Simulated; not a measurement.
## Simulated STM of 2 layers of LiCl on Cu(100)

Wanted: filled- and empty-state images of 2 layers of LiCl on Cu(100).

Main program and level: unnamed code; plane-wave DFT, PBE-D3(BJ), built-in PAW, in the first sound run; inputs show where later runs differ.

### Step 1. Starting point

The cell holds 12 atoms: 8 Cu, 2 Cl and 2 Li. Its edges and angles: a = 3.635 Å, b = 3.635 Å, c = 27.585 Å, α = 90.0°, β = 90.0°, γ = 90.0°. Vacuum lies along c.

### Step 2. Relaxation

The structure is relaxed first, because levels and dipoles at a surface follow the positions of the outer atoms.

Contents of input.yaml:

```yaml
crystal:
  lattice:
    - [3.63452886, 0.0, 0.0]
    - [0.0, 3.63452886, 0.0]
    - [0.0, 0.0, 27.585]
  atoms:
    - { symbol: Cu, position: [0.0, 0.5, 0.3081384811] }
    - { symbol: Cu, position: [0.5, 0.0, 0.3081384811] }
    - { symbol: Cu, position: [0.0, 0.0, 0.3735725938] }
    - { symbol: Cu, position: [0.5, 0.5, 0.3735725938] }
    - { symbol: Cu, position: [0.0, 0.5, 0.4390067065] }
    - { symbol: Cu, position: [0.5, 0.0, 0.4390067065] }
    - { symbol: Cu, position: [0.0, 0.0, 0.5044408193] }
    - { symbol: Cu, position: [0.5, 0.5, 0.5044408193] }
    - { symbol: Cl, position: [0.5, 0.5, 0.5986949429] }
    - { symbol: Li, position: [0.0, 0.0, 0.5986949429] }
    - { symbol: Cl, position: [0.0, 0.0, 0.6918615189] }
    - { symbol: Li, position: [0.5, 0.5, 0.6918615189] }
kpoints:
  mp_grid: { grid: [8, 8, 1] }
hamiltonian:
  xc: pbe
  dispersion: d3bj
scf:
  occupations: { method: fermi_dirac, width: 0.1 }
  convergence: { dr2_threshold: 1.0e-08 }
efield:
  axis: 3
  dipole_correction: true
  ramp_position: 0.97
  ramp_width: 0.06
relax:
  f_tol: 0.015
  max_steps: 90
  constraints: [{ sites: [0, 1, 2, 3] }]
output:
  write_potential: true
  write_density: true
  volumetric_format: npy
```

On the command line:

```
dft run input.yaml --threads 4 --pin off --max-ram 6144MiB --backend cpu --events-out ev --progress --plain --runs-dir out
```

Numbers of over 12 decimals in the logs are rounded to 6 here.

The program printed:

```text
Engine: dft, x86_64-unknown-linux-gnu
Pseudopotentials: kind: paw
Pseudopotential: Cu, paw, valence charge 19, recommended cutoff 420 eV (normal), Cu.paw
Pseudopotential: Cl, paw, valence charge 7, recommended cutoff 420 eV (normal), Cl.paw
Pseudopotential: Li, paw, valence charge 3, recommended cutoff 420 eV (normal), Li.paw
Functional definition: PBE
  parameter kappa = 0.804
  parameter beta = 0.066725
  exchange = pbe_x(kappa = kappa, mu = beta*pi^2/3)
  correlation = pbe_c(beta = beta)
Crystal: 12 atoms, lattice volume = 364.392 Å³
Basis set: ecut = 420 eV, 7077 PW (Γ), exchange–correlation on 50×50×384 points (8 copies of the dense FFT grid, shifted against one another)
Bands: 104, of which v1, the nominal top of the filled ones, is band 86 counted from 1 (85 counted from 0)
Symmetry: 8 space group operations
Space group: P4mm (ITA 99), of the structure as read, at distance tolerance 7.1e-5 Å
k-points: 15 of 64
Non-local potential: Cu, projectors of the file, l = 0: 3, l = 1: 2, l = 2: 3, l = 3: 1
Non-local potential: Cl, projectors of the file, l = 0: 2, l = 1: 2, l = 2: 2
Non-local potential: Li, projectors of the file, l = 0: 3, l = 1: 2, l = 2: 1
PAW form: soft (Blöchl's): semilocal exchange-correlation on the pseudo side does not see the compensation charge
PAW one-centre angular grid: Cu, 590 points (default); XC on 64 Gauss nodes
PAW one-centre angular grid: Cl, 110 points (default); XC on 64 Gauss nodes
PAW one-centre angular grid: Li, 110 points (default); XC on 64 Gauss nodes
Initial density: superposition of atomic densities (neutral atoms: chi_scale 0, normalization atom), corrected by the library's trained network
Initial wavefunctions: pseudopotential atomic-orbital guess
Functional: x = pbe(κ = 0.804, μ = 0.219515), c = pbe(β = 0.066725)
SCF iter   1: F=—  HF=-55578.602846 eV  |F-HF|=—  |Δ(HF+E_count)|=         —  Δρ=1.32e-3  dr2=2.22e-2  ethr=1.77e-3  p=0.093 e·Å  D=4.59e-2 V/Å  ΔV_dip=-1.27 eV  dr2_dipole=7.48e-4  V_vac-E_F(+/−)=3.20/4.47 eV  ⟨swp⟩=7.6  Hψ=6580  notcnv=0  defer=73
efield: sawtooth ramp at fractional position 0.9700 (set: `efield.ramp_position`, or a place that a band, a saddle search or an elastic batch's reference lends), width 0.0600; the density the first Hamiltonian is built on has a dipole p = 0.093 e·Å; the dipole correction subtracts the counter field D = 4.59e-2 V/Å, which shifts the + side's vacuum level by -1.27 eV against the − side's; the planar-averaged density in the ramp window peaks in size at 4.1e-5 e/Å³
preconditioner: auto → LDOS  [metal: Δε(μ)=0.036 eV  Ē_g=8.109 eV  σ=0.100 eV  W_gap=0.09  n_scr=80 (ndim 8)  ℏωp=19.8 eV  f_vac=0.516  D(μ)=3.48/eV (n_scr^D=10)  β→1.0]
SCF iter   2: F=—  HF=-55578.614595 eV  |F-HF|=—  |Δ(HF+E_count)|=   1.17e-2  Δρ=2.14e-3  dr2=1.45e-2  ethr=1.29e-5  p=0.122 e·Å  D=6.06e-2 V/Å  ΔV_dip=-1.67 eV  dr2_dipole=9.70e-4  V_vac-E_F(+/−)=2.81/4.48 eV  ⟨swp⟩=2.5  Hψ=3200  notcnv=0  defer=117
SCF iter   3: F=—  HF=-55578.611288 eV  |F-HF|=—  |Δ(HF+E_count)|=   3.31e-3  Δρ=5.70e-4  dr2=7.82e-4  ethr=8.43e-6  p=0.109 e·Å  D=5.40e-2 V/Å  ΔV_dip=-1.49 eV  dr2_dipole=5.85e-5  V_vac-E_F(+/−)=2.99/4.48 eV  ⟨swp⟩=2.0  Hψ=2178  notcnv=0  defer=117
SCF iter   4: F=—  HF=-55578.611296 eV  |F-HF|=—  |Δ(HF+E_count)|=   7.55e-6  Δρ=5.54e-4  dr2=1.04e-3  ethr=4.54e-7  p=0.106 e·Å  D=5.28e-2 V/Å  ΔV_dip=-1.46 eV  dr2_dipole=6.65e-6  V_vac-E_F(+/−)=3.02/4.48 eV  ⟨swp⟩=2.8  Hψ=2808  notcnv=0  defer=117
SCF iter   5: F=—  HF=-55578.611220 eV  |F-HF|=—  |Δ(HF+E_count)|=   7.59e-5  Δρ=2.39e-4  dr2=2.55e-4  ethr=4.54e-7  p=0.108 e·Å  D=5.37e-2 V/Å  ΔV_dip=-1.48 eV  dr2_dipole=9.77e-6  V_vac-E_F(+/−)=3.00/4.48 eV  ⟨swp⟩=2.0  Hψ=1893  notcnv=0  defer=117
SCF iter   6: F=—  HF=-55578.611212 eV  |F-HF|=—  |Δ(HF+E_count)|=   8.50e-6  Δρ=8.23e-5  dr2=2.84e-5  ethr=1.49e-7  p=0.108 e·Å  D=5.38e-2 V/Å  ΔV_dip=-1.48 eV  dr2_dipole=1.21e-6  V_vac-E_F(+/−)=3.00/4.48 eV  ⟨swp⟩=2.1  Hψ=1952  notcnv=0  defer=117
SCF iter   7: F=—  HF=-55578.611075 eV  |F-HF|=—  |Δ(HF+E_count)|=   1.36e-4  Δρ=4.07e-5  dr2=5.34e-6  ethr=1.65e-8  p=0.108 e·Å  D=5.38e-2 V/Å  ΔV_dip=-1.48 eV  dr2_dipole=1.40e-8  V_vac-E_F(+/−)=3.00/4.48 eV  ⟨swp⟩=2.0  Hψ=2262  notcnv=0  defer=117
SCF iter   8: F=—  HF=-55578.610842 eV  |F-HF|=—  |Δ(HF+E_count)|=   2.33e-4  Δρ=9.13e-6  dr2=3.70e-7  ethr=3.11e-9  p=0.108 e·Å  D=5.38e-2 V/Å  ΔV_dip=-1.49 eV  dr2_dipole=1.93e-8  V_vac-E_F(+/−)=3.00/4.48 eV  ⟨swp⟩=2.0  Hψ=2151  notcnv=0  defer=114
SCF iter   9: F=—  HF=-55578.610844 eV  |F-HF|=—  |Δ(HF+E_count)|=   2.13e-6  Δρ=6.40e-6  dr2=9.32e-8  ethr=2.15e-10  p=0.108 e·Å  D=5.38e-2 V/Å  ΔV_dip=-1.49 eV  dr2_dipole=1.61e-9  V_vac-E_F(+/−)=3.00/4.49 eV  ⟨swp⟩=2.1  Hψ=2198  notcnv=0  defer=114
SCF iter  10: F=—  HF=-55578.610845 eV  |F-HF|=—  |Δ(HF+E_count)|=   2.86e-7  Δρ=2.48e-6  dr2=1.84e-8  ethr=5.42e-11  p=0.108 e·Å  D=5.38e-2 V/Å  ΔV_dip=-1.49 eV  dr2_dipole=1.28e-10  V_vac-E_F(+/−)=3.00/4.49 eV  ⟨swp⟩=2.0  Hψ=2123  notcnv=0  defer=114
SCF iter  11: F=-55578.610845 eV  HF=-55578.610845 eV  |F-HF|=1.62e-8  |Δ(HF+E_count)|=   9.92e-8  Δρ=1.37e-6  dr2=6.17e-9  ethr=5.81e-12  p=0.108 e·Å  D=5.38e-2 V/Å  ΔV_dip=-1.49 eV  dr2_dipole=4.85e-11  V_vac-E_F(+/−)=3.00/4.49 eV  ⟨swp⟩=8.7  Hψ=9670  notcnv=0
SCF 1 converged in 11 iterations: F = -55578.610845 eV  dr2 = 6.17e-9
  greatest PAW one-centre occupation: 1.000 electrons in one spin orbital (limit 2), on the Cu atom at site 0 (counted from 0), in its partial waves of l = 0
relax step   1: F+E_penalty+E_count = -55578.61084471 eV  Δ(F+E_penalty+E_count) = +0.000e0 eV  max|allowed force component| = 9.032e-1 eV/Å  Δτ_max = 0.0000 Å  (11 SCF iters, accepted)
Initial density: handed on by an earlier stage of this run
Initial wavefunctions: those handed on with the density
iter 1 solved again at ethr=5.81e-5 eV; its pass at ethr=3.10e-3 eV (dr2=1.00e-1 eV) is discarded
SCF iter   1: F=—  HF=-55578.715335 eV  |F-HF|=—  |Δ(HF+E_count)|=         —  Δρ=4.21e-3  dr2=8.73e-2  ethr=5.81e-5  p=0.108 e·Å  D=5.38e-2 V/Å  ΔV_dip=-1.49 eV  dr2_dipole=2.76e-4  V_vac-E_F(+/−)=2.99/4.48 eV  ⟨swp⟩=1.7  Hψ=5187  notcnv=0  defer=114
[...]
SCF iter  12: F=-55578.731603 eV  HF=-55578.731603 eV  |F-HF|=3.14e-8  |Δ(HF+E_count)|=   3.07e-8  Δρ=8.50e-7  dr2=2.31e-9  ethr=5.81e-12  p=0.070 e·Å  D=3.47e-2 V/Å  ΔV_dip=-0.96 eV  dr2_dipole=1.18e-10  V_vac-E_F(+/−)=3.53/4.49 eV  ⟨swp⟩=8.6  Hψ=9437  notcnv=0
SCF 3 converged in 12 iterations: F = -55578.731603 eV  dr2 = 2.31e-9
relax step   3: F+E_penalty+E_count = -55578.73160320 eV  Δ(F+E_penalty+E_count) = -3.606e-2 eV  max|allowed force component| = 4.930e-2 eV/Å  Δτ_max = 0.1349 Å  (12 SCF iters, accepted)
SCF iter   1: F=—  HF=-55578.733069 eV  |F-HF|=—  |Δ(HF+E_count)|=         —  Δρ=4.34e-4  dr2=8.64e-4  ethr=6.14e-6  p=0.070 e·Å  D=3.47e-2 V/Å  ΔV_dip=-0.96 eV  dr2_dipole=1.76e-6  V_vac-E_F(+/−)=3.53/4.49 eV  ⟨swp⟩=2.6  Hψ=2883  notcnv=0  defer=124
efield: sawtooth ramp at fractional position 0.9700 (set: `efield.ramp_position`, or a place that a band, a saddle search or an elastic batch's reference lends), width 0.0600; the density the first Hamiltonian is built on has a dipole p = 0.070 e·Å; the dipole correction subtracts the counter field D = 3.47e-2 V/Å, which shifts the + side's vacuum level by -0.96 eV against the − side's; the planar-averaged density in the ramp window peaks in size at 1.8e-5 e/Å³
preconditioner: auto → LDOS  [metal: Δε(μ)=0.143 eV  Ē_g=8.286 eV  σ=0.100 eV  W_gap=0.31  n_scr=80 (ndim 8)  ℏωp=19.8 eV  f_vac=0.519  D(μ)=3.16/eV (n_scr^D=10)  β→1.0]
SCF iter   2: F=—  HF=-55578.733268 eV  |F-HF|=—  |Δ(HF+E_count)|=   2.00e-4  Δρ=6.05e-4  dr2=1.76e-3  ethr=5.02e-7  p=0.068 e·Å  D=3.39e-2 V/Å  ΔV_dip=-0.93 eV  dr2_dipole=4.24e-5  V_vac-E_F(+/−)=3.55/4.49 eV  ⟨swp⟩=3.0  Hψ=2953  notcnv=0  defer=123
SCF iter   3: F=—  HF=-55578.732847 eV  |F-HF|=—  |Δ(HF+E_count)|=   4.22e-4  Δρ=4.40e-4  dr2=4.61e-4  ethr=5.02e-7  p=0.071 e·Å  D=3.54e-2 V/Å  ΔV_dip=-0.98 eV  dr2_dipole=2.39e-6  V_vac-E_F(+/−)=3.51/4.49 eV  ⟨swp⟩=2.7  Hψ=2739  notcnv=0  defer=123
SCF iter   4: F=—  HF=-55578.732756 eV  |F-HF|=—  |Δ(HF+E_count)|=   9.05e-5  Δρ=4.48e-5  dr2=1.52e-5  ethr=2.68e-7  p=0.071 e·Å  D=3.51e-2 V/Å  ΔV_dip=-0.97 eV  dr2_dipole=2.83e-7  V_vac-E_F(+/−)=3.52/4.49 eV  ⟨swp⟩=2.0  Hψ=2375  notcnv=0  defer=123
SCF iter   5: F=—  HF=-55578.732661 eV  |F-HF|=—  |Δ(HF+E_count)|=   9.54e-5  Δρ=3.07e-5  dr2=2.70e-6  ethr=8.83e-9  p=0.070 e·Å  D=3.50e-2 V/Å  ΔV_dip=-0.96 eV  dr2_dipole=4.54e-7  V_vac-E_F(+/−)=3.52/4.49 eV  ⟨swp⟩=2.5  Hψ=2282  notcnv=0  defer=123
SCF iter   6: F=—  HF=-55578.732434 eV  |F-HF|=—  |Δ(HF+E_count)|=   2.26e-4  Δρ=1.13e-5  dr2=3.81e-7  ethr=1.57e-9  p=0.071 e·Å  D=3.50e-2 V/Å  ΔV_dip=-0.97 eV  dr2_dipole=2.99e-8  V_vac-E_F(+/−)=3.52/4.49 eV  ⟨swp⟩=2.0  Hψ=2201  notcnv=0  defer=123
SCF iter   7: F=—  HF=-55578.732434 eV  |F-HF|=—  |Δ(HF+E_count)|=   1.57e-7  Δρ=4.35e-6  dr2=5.37e-8  ethr=2.21e-10  p=0.071 e·Å  D=3.51e-2 V/Å  ΔV_dip=-0.97 eV  dr2_dipole=1.49e-9  V_vac-E_F(+/−)=3.52/4.49 eV  ⟨swp⟩=2.1  Hψ=2170  notcnv=0  defer=123
SCF iter   8: F=-55578.732434 eV  HF=-55578.732434 eV  |F-HF|=7.50e-8  |Δ(HF+E_count)|=   7.41e-8  Δρ=1.47e-6  dr2=5.93e-9  ethr=5.81e-12  p=0.071 e·Å  D=3.51e-2 V/Å  ΔV_dip=-0.97 eV  dr2_dipole=6.44e-10  V_vac-E_F(+/−)=3.52/4.49 eV  ⟨swp⟩=7.1  Hψ=10546  notcnv=0
SCF 4 converged in 8 iterations: F = -55578.732434 eV  dr2 = 5.93e-9
relax step   4: F+E_penalty+E_count = -55578.73243448 eV  Δ(F+E_penalty+E_count) = -8.313e-4 eV  max|allowed force component| = 1.289e-2 eV/Å  Δτ_max = 0.0110 Å  (8 SCF iters, accepted)
NSCF: frozen V_eff on 15 k-points
the band table was solved once a step of the walk had ended and its energy, with any forces and stress, was formed, with the checks that follow a solve (8361 applications of the Hamiltonian). They found nothing against the state; the energy, forces and stress were not computed again (output.eigenvalues in the input reference)
WARN: The input density's exchange-correlation potential varies sharply where the density is thin. Do not read a vacuum level from v_tot or v_xc, or from such a field of the output density. On a cell that repeats whose density bears no net charge and no dipole along the vacuum's axis use v_es (v_loc + v_h of the components); under efield.dipole_correction with no amplitude use v_es + v_field, which holds any external [...]
SCF converged after 8 iterations
Free energy (F): -55578.732434 eV
Harris-Foulkes:  -55578.732434 eV  (|F-HF|=7.50e-8)
Internal energy: -55578.630378 eV  (E = F + TS)
E sigma→0 (E₀):  -55578.681406 eV
Entropy (-TS):   -0.102056 eV (-8.505 meV/atom)
Fermi energy:    3.120840 eV
Dipole field:    D = 0.035081 V/Å  (p = 0.070645 e·Å, saw-weighted, corrected)
Work function:   Φ+ = 3.5192 eV   Φ− = 4.4869 eV
Levels:          The Fermi level and band energies are counted from a zero that moves with the ramp; work functions are not
--- Per-component energies (eV) ---
  E_band       = -5168.826176
  E_kinetic    = 2764.939826
  E_local      = -443038.713801  (includes V_loc(G=0)·N_el)
  E_nonlocal   = 3123.309219
  E_hartree    = 218409.970582
  E_xc         = -948.377076
  E_vxc        = -1190.953220  (∫ρ·V_xc dr)
  E_paw        = -14676.967830  (= ΣΔE_a)
  E_vpaw       = -3658.585580  (= ΣTr[D̂ρ^β])
  E_aug_tail   = 0.002412  (compensation charges beyond the density's cutoff)
  E_efield     = 0.001239  (sawtooth field / dipole correction)
  E_vefield    = 11.247399  (∫n·V_field dr)
  E_ewald      = 178791.544363
  E_disp       = -4.339313  (pairwise vdW)
  E_smearing   = -0.102056  (= −TS)
  E_closure    = -0.000000  (closes the sum)
  Σ components = -55578.732434   (vs F -55578.732434, Δ=0.00e0)
--- Forces (eV/Å), atoms counted from 1 ---
  atom   1  Cu     0.00000000    -0.00000000     0.34943498
  atom   2  Cu     0.00000000     0.00000000     0.34943498
  atom   3  Cu    -0.00000000    -0.00000000    -0.36505869
  atom   4  Cu    -0.00000000    -0.00000000    -0.33177707
  atom   5  Cu     0.00000000     0.00000000     0.00335059
  atom   6  Cu    -0.00000000     0.00000000     0.00335059
  atom   7  Cu    -0.00000000     0.00000000    -0.01256299
  atom   8  Cu     0.00000000     0.00000000     0.01289413
  atom   9  Cl    -0.00000000     0.00000000    -0.00686373
  atom  10  Li    -0.00000000     0.00000000    -0.01227754
  atom  11  Cl     0.00000000     0.00000000     0.00427381
  atom  12  Li     0.00000000    -0.00000000     0.00586218
  max |Σ_I F_I| component: 6.13e-5 eV/Å
--- Band table (eV; the first three rows and the last of 15) ---
  k-point 0: bands = [... 82 lower, 1.6846, 1.8733, 2.0539, 3.0465, 4.6175, 5.3872, 5.3872, 5.6345, ... 14 higher]
  k-point 1: bands = [... 82 lower, 1.7179, 1.7749, 1.9347, 3.3128, 4.3256, 4.9476, 5.7782, 5.7888, ... 14 higher]
  k-point 2: bands = [... 82 lower, 1.6539, 1.7397, 2.0401, 2.6884, 3.9084, 4.4038, 5.7025, 6.1751, ... 14 higher]
  k-point 14: bands = [... 82 lower, 2.6006, 2.7679, 2.7679, 2.7980, 2.9325, 2.9325, 3.0768, 3.0792, ... 14 higher]
--- Relaxed structure (4 steps of the walk, 4 accepted, 0 SCFs on fresh bases) ---
  F+E_penalty+E_count = -55578.73243448 eV   max|allowed force component| = 1.289e-2 eV/Å
  atoms:
    - { symbol: Cu, position: [0.0, 0.5, 0.308138] }
    - { symbol: Cu, position: [0.5, 0.0, 0.308138] }
    - { symbol: Cu, position: [0.0, 0.0, 0.373573] }
    - { symbol: Cu, position: [0.5, 0.5, 0.373573] }
    - { symbol: Cu, position: [-2.2843994121456324e-18, 0.5, 0.437458] }
    - { symbol: Cu, position: [0.5, 0, 0.437458] }
    - { symbol: Cu, position: [-1.025733076587153e-17, 0.0, 0.497485] }
    - { symbol: Cu, position: [0.5, 0.5, 0.501970] }
    - { symbol: Cl, position: [0.5, 0.5, 0.596812] }
    - { symbol: Li, position: [2.3283307313285997e-18, 0.0, 0.600274] }
    - { symbol: Cl, position: [-2.134289619381464e-18, 0.0, 0.690414] }
    - { symbol: Li, position: [0.5, 0.5, 0.683463] }
```

Run time: 51 s. Hardware: 4 threads of AMD EPYC 7B13 (Zen 3), shared host; peak memory 1.3 GiB.

This run has no spin polarisation, although Cu can carry a moment.

The steps of the relaxation:

```tsv
step	energy less that of the first step (eV)	largest force component (eV/Å)
1	0.0000	0.9032
2	-0.0847	0.5061
3	-0.1208	0.0493
4	-0.1216	0.0129
```

Forces are held to the 8 operations that the run works with; a distortion that breaks them can't arise in this run.

The atoms that moved most (Å):

```tsv
atom	dx	dy	dz	length
Li12	0.000	0.000	-0.232	0.232
Cu7	0.000	0.000	-0.192	0.192
Cu8	0.000	0.000	-0.068	0.068
Cl9	0.000	0.000	-0.052	0.052
Li10	0.000	0.000	0.044	0.044
Cu5	0.000	0.000	-0.043	0.043
Cu6	0.000	0.000	-0.043	0.043
Cl11	0.000	0.000	-0.040	0.040
```

This step gave:

- energy at zero smearing: -55578.6814 eV
- work function, upper face: 3.519 eV
- work function, lower face: 4.487 eV
- dipole along the normal: 0.07064 e·Å
- step between the vacuum levels: -0.9677 eV

The relaxation took 4 steps and lowered the energy by 0.12 eV; the largest force on the free atoms ends at 0.013 eV/Å.

The work function of the upper face is 3.52 eV.

(Continued in part 2 of 3.)

[Logs are printed without paths, hosts, clocks, repeated set-up lines and the standing remarks that a program may print on its own settings, such as how far it seeks lower states.]

[Hosts, paths, dates, database ids (printed as entryN), source tags and the programs' standing remarks are cut or masked in the printed files.]
